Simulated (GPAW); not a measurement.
# Li chain with one S atom in line: current against bias, fitted and tested on a withheld row

System: Li chain with one S atom in line, 10 Li and 1 S in the cell. Cell as run: a = 9.000, b = 9.000, c = 31.212 Å, angles 90.0, 90.0, 90.0°, 11 atoms. From the study “Settings that the conductance of a Li chain with one S atom in line needs”.

Method: GPAW LCAO, PAW setups; Landauer transmission from Green's functions with principal layers (ASE), zero bias; GPAW LCAO, PAW setups; Landauer transmission from Green's functions with principal layers (ASE), zero bias (GPAW 26.7.0). Settings shared by all rows: szp(dzp) basis, LDA, grid spacing 0.2 Å, smearing width 0.1 eV, energies (-2, 2, 0.05) eV, broadening 0.0001 eV, 1×1×3 SCF mesh, 13 k-points along the leads, period 8.85 Å, temperature 200 K. The geometry was built from estimated bond lengths and not relaxed, so the numbers describe this model structure. The currents use the zero-bias T(E) throughout, which holds only while the bias is small against the distance to the nearest feature.

Current through one cell, from the zero-bias transmission. not self-consistent under bias; the bias window is split evenly.

Results; the value marked ? is withheld:

```
bias (V)  current (μA)
     0.1        0.0683
     0.2        0.1364
     0.5             ?
       1        0.5974
     1.5        0.7286
       2        0.8099
```

Choose a law, fit it, and give the withheld current (bias = 0.5 V).

**Law.** With a transmission fixed at zero bias and a window split evenly, the current is odd in the bias: the first term is the conductance and the next ones follow the change of the transmission across the window. In symbols, I = c1 V + c3 V³ + c5 V⁵, with current in μA.

**Fit.** Least squares on 5 rows gives c1 = 0.710592, c3 = -0.129196 and c5 = 0.013189.

```
bias (V)  computed      fit  computed − fit
     0.1    0.0683  0.07093        -0.00263
     0.2    0.1364  0.14109        -0.00469
       1    0.5974  0.59459         0.00282
     1.5    0.7286  0.73001        -0.00141
       2    0.8099  0.80966         0.00024
```

In this fit the linear term is a conductance of 0.00917 G₀ (G₀ = 77.48 μS).

**Prediction.** At bias = 0.5 V the law predicts 0.33956 μA. The computed value is 0.3354 μA, 0.00416 below the prediction (1.2 % of it). The row lies between fitted rows, so this is an interpolation. The miss is 1.5 times the rms residual of the fit, 0.00279.

Measured cost: 49 s on 1 thread of Arm Neoverse V1, shared host (GPAW, transmission, LDA, LCAO, Li10S, 11 atoms, k-mesh 1×1×3, basis szp(dzp), transverse mesh 1×1).

[Logs are printed without paths, hosts, clocks, repeated set-up lines and the standing remarks that a program may print on its own settings, such as how far it seeks lower states.]

[Hosts, paths, dates, database ids (printed as entryN), source tags and the programs' standing remarks are cut or masked in the printed files.]
